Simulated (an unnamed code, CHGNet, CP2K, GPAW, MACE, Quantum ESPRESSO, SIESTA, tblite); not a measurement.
## CP2K runs on Σ5 (001) twist boundary in Ge (77 atoms)

Wanted: CP2K inputs and outputs for Σ5 (001) twist boundary in Ge (77 atoms), checked against a plane-wave reference.

Main program and level: CP2K 2026.2; the method is named at each step.

## 1. Set-up

The cell holds 77 atoms: 77 Ge. Cell: a = 8.946 Å, b = 8.946 Å, c = 22.565 Å, α = 90.0°, β = 90.0°, γ = 90.0°. It derives from Ge (diamond-structure). Diamond-structure Ge (a = 5.658 Å); two grains turned against each other by 36.87 deg about [001]; 1 x 1 coincidence cells, 2 lattice periods a grain, two boundaries a cell, upper grain shifted by [0.031, 0.71] of the boundary cell and opened by 0.2 Å, one atom of each pair nearer than 2.009 Å removed; minimised with a classical potential (one cell length free). Then every atom was moved at random, 0.02 Å r.m.s. a Cartesian component. Regions: lower grain, 40 atoms (40 Ge); upper grain, 37 atoms (37 Ge). The structure's axis is c.

The yardstick, on the same geometry:

| Property | Result |
| --- | --- |
| method | Kohn-Sham DFT, PBE, SSSP efficiency 1.3.0 pseudopotentials, plane waves (Quantum ESPRESSO 7.5); sssp-pbe-1.3.0-efficiency, cutoffs 45/360 Ry, Γ point |
| r.m.s. force component | 0.4065 eV/Å |
| longest force | 1.733 eV/Å |
| pressure | 5.283 GPa |
| time | 6 min on 4 MPI ranks of Arm Neoverse V2, shared host |
| CPU time | 24 min |

## 2. PBE, DZVP-UZH, 350/50 Ry, diagonalisation

Method: Kohn-Sham DFT, PBE, GTH-PBE pseudopotentials, Gaussian and plane waves, DZVP-MOLOPT (UZH set), diagonalisation.

File input.inp:

```
&GLOBAL
  PROJECT cell
  RUN_TYPE ENERGY_FORCE
  PRINT_LEVEL LOW
&END GLOBAL
&FORCE_EVAL
  METHOD QS
  STRESS_TENSOR ANALYTICAL
  &DFT
    BASIS_SET_FILE_NAME BASIS_MOLOPT_UZH
    POTENTIAL_FILE_NAME POTENTIAL_UZH
    &MGRID
      CUTOFF 350
      REL_CUTOFF 50
    &END MGRID
    &QS
      EPS_DEFAULT 1.0E-12
    &END QS
    &SCF
      SCF_GUESS ATOMIC
      EPS_SCF 1.0E-06
      MAX_SCF 200
      ADDED_MOS 34
      &DIAGONALIZATION
        ALGORITHM STANDARD
      &END DIAGONALIZATION
      &SMEAR ON
        METHOD FERMI_DIRAC
        ELECTRONIC_TEMPERATURE [K] 580
      &END SMEAR
      &MIXING
        METHOD BROYDEN_MIXING
        ALPHA 0.15
        NBROYDEN 8
      &END MIXING
      &PRINT
        &RESTART OFF
        &END RESTART
      &END PRINT
    &END SCF
    &XC
      &XC_FUNCTIONAL PBE
      &END XC_FUNCTIONAL
    &END XC
    &PRINT
      &MULLIKEN ON
      &END MULLIKEN
      &LOWDIN ON
      &END LOWDIN
      &MO ON
        EIGENVALUES T
        OCCUPATION_NUMBERS T
        MO_INDEX_RANGE 143 166
        &EACH
          QS_SCF 0
        &END EACH
        ADD_LAST NUMERIC
      &END MO
    &END PRINT
  &END DFT
  &SUBSYS
    &CELL
      A 8.94608 0.00000 0.00000
      B 0.00000 8.94608 0.00000
      C 0.00000 0.00000 22.56460
    &END CELL
    &TOPOLOGY
      COORD_FILE_NAME structure.xyz
      COORD_FILE_FORMAT XYZ
    &END TOPOLOGY
    &KIND Ge
      BASIS_SET DZVP-MOLOPT-PBE-GTH-q4
      POTENTIAL GTH-PBE-q4
    &END KIND
  &END SUBSYS
  &PRINT
    &FORCES ON
    &END FORCES
    &STRESS_TENSOR ON
    &END STRESS_TENSOR
  &END PRINT
&END FORCE_EVAL
```

File structure.xyz:

```xyz
77

Ge 8.91110 8.80357 0.27754
Ge 1.70602 0.81481 1.67497
Ge 3.40094 1.74386 0.31590
Ge 5.27890 2.59231 1.59103
Ge 7.26806 3.19295 0.24979
Ge 8.86064 4.42473 1.58629
Ge 6.17467 0.87582 3.02727
Ge 7.92605 1.77141 4.43575
Ge 1.75692 5.33839 0.22519
Ge 3.54918 6.28355 1.53755
Ge 5.32417 7.38096 0.10786
Ge 7.05175 8.06981 1.69144
Ge 0.76713 2.64231 2.99951
Ge 2.57602 3.55562 4.33443
Ge 4.39995 4.44262 2.96995
Ge 6.15392 5.34743 4.36399
Ge 7.93034 6.20697 3.00470
Ge 0.78403 7.12940 4.37482
Ge 8.81663 8.91253 5.75668
Ge 1.66719 0.86974 7.18231
Ge 3.45104 1.72096 5.77541
Ge 5.21038 2.62219 7.09070
Ge 6.98939 3.50203 5.76661
Ge 8.78738 4.45005 7.12364
Ge 6.05873 0.90731 8.55559
Ge 7.83703 1.80120 9.97197
Ge 2.57549 7.96792 2.99365
Ge 4.39056 8.90564 4.37573
Ge 1.68151 5.32739 5.74675
Ge 3.44594 6.27970 7.11101
Ge 5.25403 7.14273 5.76458
Ge 7.00084 7.99842 7.20420
Ge 0.71372 2.64849 8.49963
Ge 2.47332 3.73991 9.85306
Ge 4.30423 4.45533 8.37982
Ge 6.05023 5.16019 9.91962
Ge 7.82997 6.19919 8.54905
Ge 0.69135 7.08369 9.94806
Ge 2.56162 8.01095 8.53574
Ge 4.16816 0.06888 10.00650
Ge 5.78373 8.12644 11.57429
Ge 6.70419 1.00903 12.90537
Ge 8.47024 4.58290 12.97307
Ge 8.48670 0.13580 14.31092
Ge 0.40740 1.91545 15.68736
Ge 1.42851 8.22995 12.87017
Ge 2.41687 1.06235 11.49328
Ge 3.23123 2.78357 12.91575
Ge 4.17701 4.58728 11.55375
Ge 4.94155 6.41255 12.95298
Ge 3.13328 7.29275 14.29896
Ge 3.95891 0.13491 15.67901
Ge 4.91256 1.91714 14.30866
Ge 5.77461 3.72255 15.69661
Ge 6.68558 5.50739 14.28204
Ge 7.60891 7.25849 15.70767
[... 17 atom lines left out ...]
Ge 5.69633 3.80575 21.09790
Ge 6.65731 5.56339 19.72281
Ge 7.47347 7.32201 21.26443
Ge 1.16487 3.53764 19.91755
```

Launch:

```console
$ OMP_NUM_THREADS=2 cp2k.psmp -i input.inp > output.txt
```

Numbers of over 12 decimals in the logs are rounded to 6 here.

Output:

```text
CP2K| version string:                                       CP2K version 2026.2
 CP2K| Input file name                                                 input.inp
 GLOBAL| Basis set file name                                    BASIS_MOLOPT_UZH
 GLOBAL| Potential file name                                       POTENTIAL_UZH
 GLOBAL| Run type                                                   ENERGY_FORCE
 GLOBAL| Total number of message passing processes                             1
 GLOBAL| Number of threads for this process                                    2
 TOTAL NUMBERS AND MAXIMUM NUMBERS
  Total number of            - Atomic kinds:                                   1
                             - Atoms:                                         77
                             - Shell sets:                                    77
                             - Shells:                                       385
                             - Primitive Cartesian functions:                308
                             - Cartesian basis functions:                   1078
                             - Spherical basis functions:                   1001
  Maximum angular momentum of the orbital basis functions:                     2
 SCF PARAMETERS         Density guess:                                    ATOMIC
                        max_scf:                                             200
                        eps_scf:                                        1.00E-06
                        added MOs                                        34    0
                        Mixing method:                            BROYDEN_MIXING
                                                charge density mixing in g-space
                        Smear method:                                FERMI_DIRAC
                        Electronic temperature [K]:                        580.0
                        Electronic temperature [a.u.]:                  1.84E-03
                        Accuracy threshold:                             1.00E-10
 Extrapolation method: initial_guess
 Number of electrons:                                                        308
 Number of occupied orbitals:                                                154
 Number of molecular orbitals:                                               188
 Number of orbital functions:                                               1001
 Number of independent orbital functions:                                   1001
 SCF WAVEFUNCTION OPTIMIZATION
  Step     Update method      Convergence         Total energy    Change
     1 NoMix/Diag. 0.15E+00    0.43259400      -306.6296130053 -3.07E+02
     2 Broy./Diag. 0.15E+00    0.03553797      -299.4713917304  7.16E+00
     3 Broy./Diag. 0.15E+00    0.13491855      -300.3973541921 -9.26E-01
     4 Broy./Diag. 0.15E+00    0.10443080      -301.8526006629 -1.46E+00
     5 Broy./Diag. 0.15E+00    0.02731071      -301.9559739387 -1.03E-01
     6 Broy./Diag. 0.15E+00    0.03958243      -302.0059739416 -5.00E-02
     7 Broy./Diag. 0.15E+00    0.01544370      -301.9108749705  9.51E-02
[...]
18 Broy./Diag. 0.15E+00    0.00000277      -301.8363086838 -8.83E-05
    19 Broy./Diag. 0.15E+00    0.00000189      -301.8363288051 -2.01E-05
    20 Broy./Diag. 0.15E+00    0.00000093      -301.8363193079  9.50E-06
  *** SCF run converged in    20 steps ***
  Electronic density on regular grids:       -308.0000000000        0.0000000000
  Core density on regular grids:              307.9999999989       -0.0000000011
  Total charge density on r-space grids:       -0.0000000011
  Total charge density g-space grids:          -0.0000000011
  Overlap energy of the core charge distribution:               9.92179e-07
  Self energy of the core charge distribution:               -643.066224
  Core Hamiltonian energy:                                    152.894805
  Hartree energy:                                             278.419245
  Exchange-correlation energy:                                -90.074225
  Electronic entropic energy:                                  -0.00992207
  Fermi energy:                                                 0.153629
  Total energy:                                              -301.836319
  Total energy (extrapolated to T->0):                       -301.831358
 MO| EIGENVALUES AND OCCUPATION NUMBERS
 MO|
 MO|  Index      Eigenvalue [a.u.]        Eigenvalue [eV]             Occupation
 MO|    143               0.115247               3.136020               2.000000
 MO|    144               0.118363               3.220821               2.000000
 MO|    145               0.120719               3.284929               2.000000
 MO|    146               0.126381               3.438992               1.999999
 MO|    147               0.127234               3.462224               1.999999
 MO|    148               0.131319               3.573383               1.999989
[...]
MO|    164               0.180484               4.911225               0.000001
 MO|    165               0.182197               4.957840               0.000000
 MO|    166               0.182626               4.969497               0.000000
 MO| Sum:                                                             308.000000
 MO| E(Fermi):            0.153629 a.u.          4.180450 eV
 !-----------------------------------------------------------------------------!
                     Mulliken Population Analysis
 #  Atom  Element  Kind  Atomic population                           Net charge
       1     Ge       1          4.008935                             -0.008935
       2     Ge       1          4.047084                             -0.047084
       3     Ge       1          3.991586                              0.008414
       4     Ge       1          4.031072                             -0.031072
       5     Ge       1          3.976523                              0.023477
       6     Ge       1          4.047943                             -0.047943
[...]
# Total charge                            308.000000                  0.000000
 !-----------------------------------------------------------------------------!
 LOWDIN POPULATION ANALYSIS
 #  Atom  Element  Kind  Atomic population                           Net charge
[...]
75     Ge       1          4.065831                             -0.065831
      76     Ge       1          3.937546                              0.062454
      77     Ge       1          3.926326                              0.073674
 # Total charge                            308.000000                  0.000000
 ENERGY| Total FORCE_EVAL ( QS ) energy [hartree]           -301.836309
 FORCES| Atomic forces [hartree/bohr]
 FORCES|   Atom     x               y               z               |f|
 FORCES|      1  1.39245800E-02 -8.97030397E-03  2.31796361E-03   1.67252275E-02
 FORCES|      2 -4.35748949E-03 -1.31119156E-03  6.56284878E-03   7.98610806E-03
 FORCES|      3 -8.87200838E-03  1.81323757E-02 -1.24099440E-02   2.36960395E-02
 FORCES|      4  3.98018804E-03 -4.95961489E-03  2.03930684E-03   6.67820702E-03
 FORCES|      5 -5.27530409E-03 -7.77658927E-04 -3.71482924E-03   6.49873395E-03
 FORCES|      6  5.30473844E-03  1.13593920E-02 -1.96717658E-03   1.26903830E-02
[...]
FORCES|     75  1.10786895E-02 -5.58270872E-03  1.72881602E-02   2.12787330E-02
 FORCES|     76  2.76948152E-03 -2.05329625E-02 -3.94366050E-03   2.10908756E-02
 FORCES|     77  7.95442774E-03  1.39870907E-02  2.46852022E-02   2.94664357E-02
 FORCES| Sum     5.96890566E-08 -1.85167247E-07 -1.14777112E-06
 FORCES| Total atomic force                                       1.16414270E-06
 STRESS| Analytical stress tensor [bar]
 STRESS|                        x                   y                   z
 STRESS|      x        6.07728536966E+04   1.64426222955E+03   9.22424855772E+03
 STRESS|      y        1.64426222955E+03   5.37016631093E+04  -3.48074843845E+03
 STRESS|      z        9.22424855772E+03  -3.48074843845E+03   6.58104431585E+04
 STRESS| 1/3 Trace                                             6.00949866548E+04
```

Hardware: 2 threads of Arm Neoverse V2, shared host.

Banners, paths, timers and routine set-up lines are dropped from the logs unmarked, and long logs keep their key lines alone; longer cuts are marked.

Compared with the plane-wave run:

- r.m.s. force component: 0.4165 eV/Å
- r.m.s. difference of force components: 20.18 meV/Å
- longest difference of force vectors: 98.86 meV/Å
- force difference over r.m.s. force: 4.966 %
- slope of forces against the reference's: 1.024
- correlation of force components: 0.9991
- pressure: 6.01 GPa
- pressure difference: 0.7265 GPa

The surroundings of Ge57, picked at random, nearest first, numbered as they follow in the input and with coordinates relative to it.

```
atom      x      y      z  distance (Å)  bonds  Mulliken charge (e)     Fx     Fy  Fz (eV/Å)
Ge57   0.00   0.00   0.00          0.00      4                -0.01  -0.11   0.19      -0.35
Ge58   0.86   1.82   1.33          2.41      4                 0.02  -0.01  -0.18      -0.45
Ge70  -0.87  -1.78   1.38          2.42      4                -0.03  -0.83   0.73      -0.01
Ge52  -1.81   0.91  -1.36          2.44      4                 0.01   0.23   0.10       0.22
Ge56   1.84  -0.91  -1.34          2.45      4                -0.01  -0.07   0.23      -0.02
Ge61   2.53   0.89   2.75          3.84      4                -0.08   0.14   0.10      -0.60
Ge75   0.89  -2.61   2.68          3.84      4                -0.09   0.57  -0.29       0.89
Ge51  -2.64  -0.88  -2.74          3.91      4                -0.01  -0.16  -0.39       0.16
Ge71  -2.65  -0.82   2.77          3.92      3                 0.10  -0.10  -0.47       1.06
```

Forces lie 5.0 % from the reference's.

## 3. PBE, TZVP-UZH, 350/50 Ry, diagonalisation

Method: Kohn-Sham DFT, PBE, GTH-PBE pseudopotentials, Gaussian and plane waves, TZVP-MOLOPT (UZH set), diagonalisation.

Changes to input.inp since step 2:

```diff
@@ -66,8 +66,31 @@
     &END CELL
-    &TOPOLOGY
-      COORD_FILE_NAME structure.xyz
-      COORD_FILE_FORMAT XYZ
-    &END TOPOLOGY
+    &COORD
+      Ge 8.91110 8.80357 0.27754
+      Ge 1.70602 0.81481 1.67497
+      Ge 3.40094 1.74386 0.31590
+      Ge 5.27890 2.59231 1.59103
+      Ge 7.26806 3.19295 0.24979
+      Ge 8.86064 4.42473 1.58629
+      Ge 6.17467 0.87582 3.02727
+      Ge 7.92605 1.77141 4.43575
+      Ge 1.75692 5.33839 0.22519
+      Ge 3.54918 6.28355 1.53755
+      Ge 5.32417 7.38096 0.10786
+      Ge 7.05175 8.06981 1.69144
+      Ge 0.76713 2.64231 2.99951
+      Ge 2.57602 3.55562 4.33443
+      Ge 4.39995 4.44262 2.96995
+      Ge 6.15392 5.34743 4.36399
+      Ge 7.93034 6.20697 3.00470
+      Ge 0.78403 7.12940 4.37482
+      Ge 8.81663 8.91253 5.75668
+      Ge 1.66719 0.86974 7.18231
+[... 53 atom lines left out ...]
+      Ge 5.69633 3.80575 21.09790
+      Ge 6.65731 5.56339 19.72281
+      Ge 7.47347 7.32201 21.26443
+      Ge 1.16487 3.53764 19.91755
+    &END COORD
     &KIND Ge
-      BASIS_SET DZVP-MOLOPT-PBE-GTH-q4
+      BASIS_SET TZVP-MOLOPT-PBE-GTH-q4
       POTENTIAL GTH-PBE-q4
```

Launch:

```console
$ OMP_NUM_THREADS=1 mpirun -np 4 cp2k.psmp -i input.inp > output.txt
```

Output:

```text
CP2K| version string:                                       CP2K version 2026.2
 CP2K| Input file name                                                 input.inp
 GLOBAL| Basis set file name                                    BASIS_MOLOPT_UZH
 GLOBAL| Potential file name                                       POTENTIAL_UZH
[... lines left out ...]
 Number of electrons:                                                        308
[... lines left out ...]
  Step     Update method    Convergence         Total energy    Change
[... lines left out ...]
  *** SCF run converged in    20 steps ***
[... lines left out ...]
  Fermi energy:                                                 0.152314
  Total energy:                                              -301.938953
  Total energy (extrapolated to T->0):                       -301.934025
[... lines left out ...]
 MO| E(Fermi):            0.152314 a.u.          4.144662 eV
[... lines left out ...]
 ENERGY| Total FORCE_EVAL ( QS ) energy [hartree]           -301.938943
[... lines left out ...]
 FORCES|      1  1.41122419E-02 -8.99170895E-03  2.34810542E-03   1.68973311E-02
 FORCES|      2 -4.47894967E-03 -1.31914751E-03  6.71020103E-03   8.17483567E-03
 FORCES|      3 -8.85241475E-03  1.83503425E-02 -1.27659671E-02   2.40430912E-02
[...]
FORCES|     76  2.57948959E-03 -2.07287422E-02 -3.83236549E-03   2.12372678E-02
 FORCES|     77  7.97110375E-03  1.40563335E-02  2.48165021E-02   2.96138107E-02
 FORCES| Sum     2.69253060E-08 -2.58796154E-07 -1.04226330E-06
 FORCES| Total atomic force                                       1.07425007E-06
 STRESS| Analytical stress tensor [bar]
 STRESS|                        x                   y                   z
 STRESS|      x        5.92996668240E+04   1.70090856521E+03   9.18459476986E+03
 STRESS|      y        1.70090856521E+03   5.20695744699E+04  -3.41482806587E+03
 STRESS|      z        9.18459476986E+03  -3.41482806587E+03   6.43102935140E+04
 STRESS| 1/3 Trace                                             5.85598449359E+04
```

Against the reference:

| Quantity | Value |
| --- | --- |
| r.m.s. force component | 0.4187 eV/Å |
| r.m.s. difference of force components | 22.2 meV/Å |
| longest difference of force vectors | 102.5 meV/Å |
| force difference over r.m.s. force | 5.463 % |
| slope of forces against the reference's | 1.029 |
| correlation of force components | 0.999 |
| pressure | 5.856 GPa |
| pressure difference | 0.573 GPa |

Against the first run (5.0 %), the force difference from the reference is 5.5 %, with 1309 basis functions against 1001: size alone doesn't set the difference here.

[end of part 1 of 3]

[Also dropped from logs without a mark: logging warnings of Python, and SIESTA's first energy breakdown and zero terms.]

[Logs are printed without paths, hosts, clocks, repeated set-up lines and the standing remarks that a program may print on its own settings, such as how far it seeks lower states.]

[Hosts, paths, dates, database ids (printed as entryN), source tags and the programs' standing remarks are cut or masked in the printed files.]
